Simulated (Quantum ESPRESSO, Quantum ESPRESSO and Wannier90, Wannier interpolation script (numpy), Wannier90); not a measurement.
# 2H TaS2 monolayer: intrinsic spin Hall effect

Wanted: a Wannier model of 2H TaS2 monolayer with spin–orbit coupling and its spin Hall conductivity.

Calculated with Quantum ESPRESSO and Wannier90; PBE, plane waves, spinors with spin–orbit coupling; Wannier interpolation.

## (1) Starting point

The cell holds 3 atoms: 1 Ta and 2 S. Cell: a = 3.503 Å, b = 3.503 Å, c = 16.560 Å, α = 90.0°, β = 90.0°, γ = 120.0°. own sheet built from covalent radii, 13 A of vacuum; start for a relaxation. Vacuum lies along c.

 

## (2) Coarse relaxation

The built sheet is only a guess, so atoms and in-plane cell are relaxed first, cheaply: no spin–orbit coupling and a coarse mesh. The height of the cell is held.

The input, relax.in:

```
&control
  calculation = 'vc-relax', prefix = 'w', outdir = './tmp', pseudo_dir = './pseudo', forc_conv_thr = 2e-03, etot_conv_thr = 1e-5, nstep = 45
/
&system
  ibrav = 0, nat = 3, ntyp = 2
  ecutwfc = 52
  occupations = 'smearing', smearing = 'fd', degauss = 0.003675
/
&electrons
  conv_thr = 1e-09, mixing_beta = 0.4, electron_maxstep = 100
/
&ions
/
&cell
  cell_dofree = '2Dxy', press_conv_thr = 2.0
/
CELL_PARAMETERS angstrom
 3.5035000000 0.0000000000 0.0000000000
 -1.7517500000 3.0341200000 0.0000000000
 0.0000000000 0.0000000000 16.5600000000
ATOMIC_SPECIES
 Ta 1.0 Ta.upf
 S 1.0 S.upf
ATOMIC_POSITIONS crystal
 Ta 0.0000000000 0.0000000000 0.5000000000
 S 0.3333333300 0.6666666700 0.6075408500
 S 0.3333333300 0.6666666700 0.3924591500
K_POINTS automatic
 5 5 1 0 0 0
```

Run with:

```sh
$ OMP_NUM_THREADS=1 mpirun -n 4 pw.x -nk 4 -in relax.in > relax.out
```

Output:

```text
[excerpt: banner, timings and solver notes left out]
Program PWSCF v.7.5 starts
     bravais-lattice index     =            0
     lattice parameter (alat)  =       6.6207  a.u.
     unit-cell volume          =    1187.9326 (a.u.)^3
     number of atoms/cell      =            3
     number of atomic types    =            2
     number of electrons       =        25.00
     number of Kohn-Sham states=           17
[...]
Called by electrons:
     Called by c_bands:
     Called by *egterg:
     Called by h_psi:
                                        0.00s GPU  (     824 calls)
     General routines
     Parallel routines
=------------------------------------------------------------------------------=
   JOB DONE.
=------------------------------------------------------------------------------=
=------------------------------------------------------------------------------=
   JOB DONE.
=------------------------------------------------------------------------------=
[key lines of the parts left out:]
!    total energy              =    -174.58998736 Ry
the Fermi energy is    -0.1235 ev
convergence has been achieved in  14 iterations
```

Run time: 40 s. Hardware: 4 MPI ranks of Arm Neoverse V2, shared host; 2.7 min of CPU time.

Over 10 geometries the lattice constant goes from 3.503 to 3.343 Å and the thickness between the outer atoms from 3.56 to 3.12 Å; the total force ends at 1.0e-4 eV/Å.

## (3) Relaxation

A finer mesh and a tighter force limit finish the relaxation; a new start also renews the basis for the changed cell.

The input, relax.in:

```
&control
  calculation = 'vc-relax', prefix = 'w', outdir = './tmp', pseudo_dir = './pseudo', forc_conv_thr = 4e-04, etot_conv_thr = 1e-5, nstep = 45
/
&system
  ibrav = 0, nat = 3, ntyp = 2
  ecutwfc = 52
  occupations = 'smearing', smearing = 'fd', degauss = 0.003675
/
&electrons
  conv_thr = 1e-09, mixing_beta = 0.4, electron_maxstep = 100
/
&ions
/
&cell
  cell_dofree = '2Dxy', press_conv_thr = 0.5
/
CELL_PARAMETERS angstrom
 3.3434284667 0.0000000000 0.0000000000
 -1.6717142333 2.8954939879 0.0000000000
 0.0000000000 0.0000000000 16.5600000000
ATOMIC_SPECIES
 Ta 1.0 Ta.upf
 S 1.0 S.upf
ATOMIC_POSITIONS crystal
 Ta -0.0000000000 -0.0000000000 0.5000000000
 S 0.3333333333 0.6666666667 0.5940667167
 S 0.3333333333 0.6666666667 0.4059332833
K_POINTS automatic
 8 8 1 0 0 0
```

Output:

```text
[excerpt: banner, timings and solver notes left out]
[banner, memory and clock lines left out]
     bravais-lattice index     =            0
     lattice parameter (alat)  =       6.3182  a.u.
     unit-cell volume          =    1081.8614 (a.u.)^3
     number of atoms/cell      =            3
     number of atomic types    =            2
     number of electrons       =        25.00
     number of Kohn-Sham states=           17
[...]
total   stress  (Ry/bohr**3)                   (kbar)     P=       -0.43
  -0.00000303   0.00000000   0.00000000           -0.45        0.00        0.00
   0.00000000  -0.00000303  -0.00000000            0.00       -0.45       -0.00
   0.00000000  -0.00000000  -0.00000272            0.00       -0.00       -0.40
     XML data file, charge density, pseudopotentials, collected wavefunctions
                                        0.00s GPU  (     496 calls)
                                        0.00s GPU  (     496 calls)
[key lines of the parts left out:]
!    total energy              =    -174.58751910 Ry
the Fermi energy is    -0.2916 ev
convergence has been achieved in  13 iterations
```

Wall time 24 s (4 MPI ranks).

Over 4 geometries the lattice constant goes from 3.343 to 3.343 Å and the thickness between the outer atoms from 3.12 to 3.12 Å; the total force ends at 0.0024 eV/Å.

## (4) The state with spin–orbit coupling

A spin Hall current needs spin–orbit coupling here, so the states are spinors from the start. The run fixes the density and the energy scale for the windows of the Wannier step.

The input, scf.in:

```
&control
  calculation = 'scf', prefix = 'w', outdir = './tmp', pseudo_dir = './pseudo'
/
&system
  ibrav = 0, nat = 3, ntyp = 2
  ecutwfc = 39
  occupations = 'smearing', smearing = 'fd', degauss = 0.003675
  nbnd = 39
  noncolin = .true., lspinorb = .true.
/
&electrons
  conv_thr = 1e-09, mixing_beta = 0.2, mixing_mode = 'plain', electron_maxstep = 100
/
CELL_PARAMETERS angstrom
 3.34281789 0.00000000 0.00000000
 -1.67140895 2.89496522 0.00000000
 0.00000000 0.00000000 16.56000000
ATOMIC_SPECIES
 Ta 1.0 Ta.upf
 S 1.0 S.upf
ATOMIC_POSITIONS crystal
 Ta -0.00000000 -0.00000000 0.50000000
 S 0.33333333 0.66666667 0.59428793
 S 0.33333333 0.66666667 0.40571207
K_POINTS automatic
 7 7 1 0 0 0
```

Run with:

```sh
$ OMP_NUM_THREADS=1 mpirun -n 4 pw.x -nk 4 -in scf.in > scf.out
```

Output:

```text
[excerpt: banner, timings and solver notes left out]
[banner, memory and clock lines left out]
     bravais-lattice index     =            0
     lattice parameter (alat)  =       6.3170  a.u.
     unit-cell volume          =    1081.4663 (a.u.)^3
     number of atoms/cell      =            3
     number of atomic types    =            2
     number of electrons       =        25.00
     number of Kohn-Sham states=           39
     kinetic-energy cutoff     =      39.0000  Ry
     charge density cutoff     =     156.0000  Ry
     scf convergence threshold =      1.0E-09
     mixing beta               =       0.2000
     number of iterations used =            8  plain     mixing
     Exchange-correlation= PBE
                           (   1   4   3   4   0   0   0)
     Non magnetic calculation with spin-orbit
     celldm(1)=   6.317010  celldm(2)=   0.000000  celldm(3)=   0.000000
     celldm(4)=   0.000000  celldm(5)=   0.000000  celldm(6)=   0.000000
     crystal axes: (cart. coord. in units of alat)
               a(1) = (   1.000000   0.000000   0.000000 )
               a(2) = (  -0.500000   0.866025   0.000000 )
               a(3) = (   0.000000   0.000000   4.953904 )
     reciprocal axes: (cart. coord. in units 2 pi/alat)
               b(1) = (  1.000000  0.577350 -0.000000 )
               b(2) = (  0.000000  1.154701  0.000000 )
               b(3) = (  0.000000 -0.000000  0.201861 )
     PseudoPot. # 1 for Ta read from file:
     ./pseudo/Ta.upf
     Pseudo is Norm-conserving + core correction, Zval = 13.0
     Generated using ONCVPSP code by D. R. Hamann
     PseudoPot. # 2 for S  read from file:
     ./pseudo/S.upf
     Pseudo is Norm-conserving + core correction, Zval =  6.0
     Generated using ONCVPSP code by D. R. Hamann
     atomic species   valence    mass     pseudopotential
     Ta               13.00     1.00000     Ta( 1.00)
     S                 6.00     1.00000     S ( 1.00)
     12 Sym. Ops. (no inversion) found
   Cartesian axes
     site n.     atom                  positions (alat units)
         1        Ta     tau(   1) = (   0.0000000   0.0000000   2.4769522  )
         2        S      tau(   2) = (  -0.0000000   0.5773503   2.9440455  )
         3        S      tau(   3) = (  -0.0000000   0.5773503   2.0098588  )
     number of k points=     8  Fermi-Dirac smearing, width (Ry)=  0.0037
                       cart. coord. in units 2pi/alat
        k(    1) = (   0.0000000   0.0000000   0.0000000), wk =   0.0204082
[... cut ...]
   -13.3496 -13.3496 -12.4644 -12.4644  -5.1204  -5.1204  -4.4308  -4.4308
    -3.7594  -3.7594  -2.7247  -2.7247  -2.0122  -2.0122  -1.6074  -1.6074
    -0.4519  -0.4519   2.7241   2.7241   2.9797   2.9797   3.5440   3.5440
     4.4133   4.4133   6.2781   6.2781   6.7550   6.7550   7.0843
          k = 0.0000 0.4949 0.0000 (  4461 PWs)   bands (ev):
   -68.1685 -68.1685 -41.0798 -41.0798 -32.4938 -32.4938 -32.3148 -32.3148
   -12.7168 -12.7168 -12.2855 -12.2855  -5.8751  -5.8751  -4.5526  -4.5526
    -4.1072  -4.1072  -3.1532  -3.1532  -1.8567  -1.8567  -1.6137  -1.6137
    -0.6131  -0.6131   3.0968   3.0968   3.5069   3.5069   4.1158   4.1158
     4.9053   4.9053   5.4564   5.4564   7.3540   7.3541   7.5519
          k = 0.1429 0.2474 0.0000 (  4446 PWs)   bands (ev):
   -68.1736 -68.1736 -41.0552 -41.0530 -32.3845 -32.3819 -32.3121 -32.3068
   -13.5640 -13.5302 -12.5227 -12.5193  -5.0124  -4.9683  -4.3672  -4.3570
    -3.3616  -3.3050  -2.9338  -2.8651  -2.3873  -2.2126  -1.3179  -1.2764
    -0.2298  -0.1062   2.3553   2.5961   2.9256   2.9307   3.2037   3.2375
     4.2847   4.4481   6.1436   6.1679   6.4911   6.4945   7.1709
          k = 0.1429 0.4124 0.0000 (  4466 PWs)   bands (ev):
   -68.1696 -68.1696 -41.0780 -41.0732 -32.4696 -32.4522 -32.3303 -32.3302
   -12.9181 -12.8299 -12.3233 -12.3160  -5.3753  -5.3728  -4.4041  -4.4021
    -4.1877  -4.1500  -3.2041  -3.2007  -2.5746  -2.3492  -1.6231  -1.6051
    -0.5372  -0.3221   2.6974   2.8606   3.3800   3.4024   3.7878   3.8344
     4.9131   4.9830   6.6447   6.6755   7.3267   7.3433   7.5900
          k = 0.1429 0.5774 0.0000 (  4440 PWs)   bands (ev):
   -68.1669 -68.1669 -41.0877 -41.0817 -32.5097 -32.4857 -32.3359 -32.3333
   -12.5905 -12.4714 -12.2243 -12.2173  -5.7606  -5.6918  -4.8756  -4.8584
    -4.0800  -3.9915  -3.2185  -3.1881  -2.6567  -2.4365  -1.8551  -1.8516
    -0.3240  -0.0647   2.8252   3.0252   3.5979   4.0443   4.4019   4.4043
     4.7103   4.7339   5.5442   5.6156   8.0795   8.1254   8.5975
          k = 0.2857 0.4949 0.0000 (  4400 PWs)   bands (ev):
   -68.1654 -68.1654 -41.0908 -41.0821 -32.5047 -32.4619 -32.3646 -32.3527
   -12.5415 -12.3680 -12.1875 -12.1781  -5.2292  -5.1718  -5.0919  -5.0723
    -4.0164  -3.9775  -3.6773  -3.5143  -3.1022  -3.0399  -1.9472  -1.9175
    -0.0352   0.2493   2.3583   2.4401   3.7695   3.9419   4.1474   4.2868
     5.2678   5.4578   6.5696   6.6397   7.1730   7.5105   8.6567
     the Fermi energy is    -0.2893 ev
!    total energy              =    -174.83488405 Ry
     estimated scf accuracy    <          6.2E-10 Ry
     smearing contrib. (-TS)   =      -0.00139709 Ry
     internal energy E=F+TS    =    -174.83348696 Ry
     The total energy is F=E-TS. E is the sum of the following terms:
     one-electron contribution =    -691.30540378 Ry
     hartree contribution      =     345.73349702 Ry
     xc contribution           =     -42.37457115 Ry
     ewald contribution        =     213.11299095 Ry
     convergence has been achieved in  12 iterations
     XML data file, charge density, pseudopotentials, collected wavefunctions
                                        0.00s GPU  (     125 calls)
                                        0.00s GPU  (     125 calls)
```

Elapsed: 13 s, on 4 MPI ranks.

This step gave:

| Item | Value |
| --- | --- |
| Fermi energy | -0.2893 eV |

The run, held to time reversal, converged; its Fermi energy lies at -0.29 eV on this program's zero.

## (5) Reference path

A path that lies mostly off the mesh serves as the test of the interpolation.

The input, bands.in:

```
&control
  calculation = 'bands', prefix = 'w', outdir = './tmp', pseudo_dir = './pseudo', verbosity = 'low'
/
&system
  ibrav = 0, nat = 3, ntyp = 2
  ecutwfc = 39
  occupations = 'smearing', smearing = 'fd', degauss = 0.003675
  nbnd = 39
  noncolin = .true., lspinorb = .true.
/
&electrons
  conv_thr = 1e-09, mixing_beta = 0.2, mixing_mode = 'plain', electron_maxstep = 100, diago_full_acc = .true.
/
CELL_PARAMETERS angstrom
 3.34281789 0.00000000 0.00000000
 -1.67140895 2.89496522 0.00000000
 0.00000000 0.00000000 16.56000000
ATOMIC_SPECIES
 Ta 1.0 Ta.upf
 S 1.0 S.upf
ATOMIC_POSITIONS crystal
 Ta -0.00000000 -0.00000000 0.50000000
 S 0.33333333 0.66666667 0.59428793
 S 0.33333333 0.66666667 0.40571207
K_POINTS crystal_b
4
 0.00000000 0.00000000 0.00000000 10
 0.50000000 0.00000000 0.00000000 10
 0.33333333 0.33333333 0.00000000 10
 0.00000000 0.00000000 0.00000000 10
```

Run with:

```sh
$ OMP_NUM_THREADS=1 mpirun -n 4 pw.x -nk 4 -in bands.in > bands.out
```

Output:

```text
[excerpt: banner, timings and solver notes left out]
[banner, memory and clock lines left out]
     bravais-lattice index     =            0
     lattice parameter (alat)  =       6.3170  a.u.
     unit-cell volume          =    1081.4663 (a.u.)^3
     number of atoms/cell      =            3
     number of atomic types    =            2
     number of electrons       =        25.00
     number of Kohn-Sham states=           39
     kinetic-energy cutoff     =      39.0000  Ry
     charge density cutoff     =     156.0000  Ry
     Exchange-correlation= PBE
[...]
3.1413   3.1872   4.4750   4.4761   5.3870   5.3873   5.5367
          k = 0.0000 0.0000 0.0000 (  4479 PWs)   bands (ev):
   -68.1809 -68.1809 -41.0273 -41.0273 -32.3402 -32.3402 -32.2247 -32.2247
   -14.2954 -14.2954 -12.7452 -12.7452  -5.8320  -5.8320  -2.8246  -2.8246
    -2.6829  -2.6829  -1.8239  -1.8239  -1.7006  -1.7006  -1.5573  -1.5573
     0.7499   0.7499   2.8407   2.8407   2.8547   2.8547   3.1228   3.1228
     3.1457   3.1457   4.2492   4.2492   5.2969   5.2969   5.4745
     XML data file, pseudopotentials, collected wavefunctions
                                        0.00s GPU  (     552 calls)
                                        0.00s GPU  (     552 calls)
```

The job ended after 45 s (4 MPI ranks).

## (6) States on the Wannier mesh

This interface needs every point of a uniform mesh, without symmetry, and many empty states for the outer window.

The input, nscf.in:

```
&control
  calculation = 'nscf', prefix = 'w', outdir = './tmp', pseudo_dir = './pseudo', verbosity = 'low'
/
&system
  ibrav = 0, nat = 3, ntyp = 2
  ecutwfc = 39
  occupations = 'smearing', smearing = 'fd', degauss = 0.003675
  nbnd = 102
  noncolin = .true., lspinorb = .true.
  nosym = .true., noinv = .true.
/
&electrons
  conv_thr = 1e-09, mixing_beta = 0.2, mixing_mode = 'plain', electron_maxstep = 100, diago_full_acc = .true.
/
CELL_PARAMETERS angstrom
 3.34281789 0.00000000 0.00000000
 -1.67140895 2.89496522 0.00000000
 0.00000000 0.00000000 16.56000000
ATOMIC_SPECIES
 Ta 1.0 Ta.upf
 S 1.0 S.upf
ATOMIC_POSITIONS crystal
 Ta -0.00000000 -0.00000000 0.50000000
 S 0.33333333 0.66666667 0.59428793
 S 0.33333333 0.66666667 0.40571207
K_POINTS crystal
25
 0.0000000000 0.0000000000 0.0000000000 0.04000000
 0.0000000000 0.2000000000 0.0000000000 0.04000000
 0.0000000000 0.4000000000 0.0000000000 0.04000000
 ... (the rest of the uniform mesh)
```

Run with:

```sh
$ OMP_NUM_THREADS=1 mpirun -n 4 pw.x -nk 4 -in nscf.in > nscf.out
```

Output:

```text
[excerpt: banner, timings and solver notes left out]
[banner, memory and clock lines left out]
     bravais-lattice index     =            0
     lattice parameter (alat)  =       6.3170  a.u.
     unit-cell volume          =    1081.4663 (a.u.)^3
     number of atoms/cell      =            3
     number of atomic types    =            2
     number of electrons       =        25.00
     number of Kohn-Sham states=          102
     kinetic-energy cutoff     =      39.0000  Ry
     charge density cutoff     =     156.0000  Ry
[...]
14.4833  14.4896  14.7964  14.7979  15.1572  15.1588  15.4498  15.4528
    15.4798  15.4803  16.1279  16.1379  16.4488  16.4564  17.1927  17.2258
    17.5626  17.6603  18.1157  18.1163  18.4258  18.4591  18.9071  18.9450
    19.5326  19.5483  19.9672  19.9877  20.0926  20.1612  21.0899  21.0950
    21.3665  21.4324  21.6359  21.6592  21.9571  22.2428
     the Fermi energy is    -0.1910 ev
     (compare with:    -0.2893 eV, computed in scf)
     XML data file, pseudopotentials, collected wavefunctions
                                        0.00s GPU  (     480 calls)
                                        0.00s GPU  (     480 calls)
```

Wall time 2.2 min (4 MPI ranks); 8.9 min of CPU time.

## (7) The interface to Wannier90

Overlaps between neighbouring points give spreads and the position operator; the spin matrices serve the spin current.

The input, pw2wan.in:

```
&inputpp
  outdir = './tmp', prefix = 'w', seedname = 'w'
  write_mmn = .true., write_amn = .true., write_spn = .true., spn_formatted = .true.
/
```

Run with:

```sh
$ OMP_NUM_THREADS=1 mpirun -n 4 pw2wannier90.x -in pw2wan.in > pw2wannier90.out
```

Output:

```text
[excerpt: banner, timings and solver notes left out]
[banner, memory and clock lines left out]
     Reading nscf_save data
     ./tmp/w.save/
     IMPORTANT: XC functional enforced from input :
     Exchange-correlation= PBE
                           (   1   4   3   4   0   0   0)
     Any further DFT definition will be discarded
     Please, verify this is what you really want
     Reading collected, re-writing distributed wavefunctions
      Spin CASE ( non-collinear )
  Wannier mode is: standalone
  -----------------
  *** Reading nnkp
  -----------------
[...]
0.000000    0.000000    2.476952  2  1  1    1.000000
[... cut ...]
  *** Compute  A projections
  Number of local k points =       25
  AMN calculated
  ---------------
  *** Compute  M
  ---------------
  Number of local k points =       25
  MMN calculated
  ------------------
  *** Compute  Spin
  ------------------
  Number of local k points =       25
  SPIN calculated
  *** Orbital terms are not computed
  *** SHC terms are not computed
  ----------------
  *** Write bands
  ----------------
  *** Plot info is not printed
  *** Parity info is not printed
  ------------
  *** Stop pp
  ------------
     Internal routines:
     Internal routines:
```

It took 16 s on 4 MPI ranks.

(Continued in part 2 of 2.)

[Logs and program files are shortened in this print: banners, set-up blocks, solver, clock and traceback lines can be left out without a mark of their own.]

[Logs are printed without paths, hosts, clocks, repeated set-up lines and the standing remarks that a program may print on its own settings, such as how far it seeks lower states.]

[Hosts, paths, dates, database ids (printed as entryN), source tags and the programs' standing remarks are cut or masked in the printed files.]

[Where a cell is said to come from a database of computed structures, the database is the Materials Project.]

[Lattice constants of own cells that a recipe calls measured were typed without a cited source.]
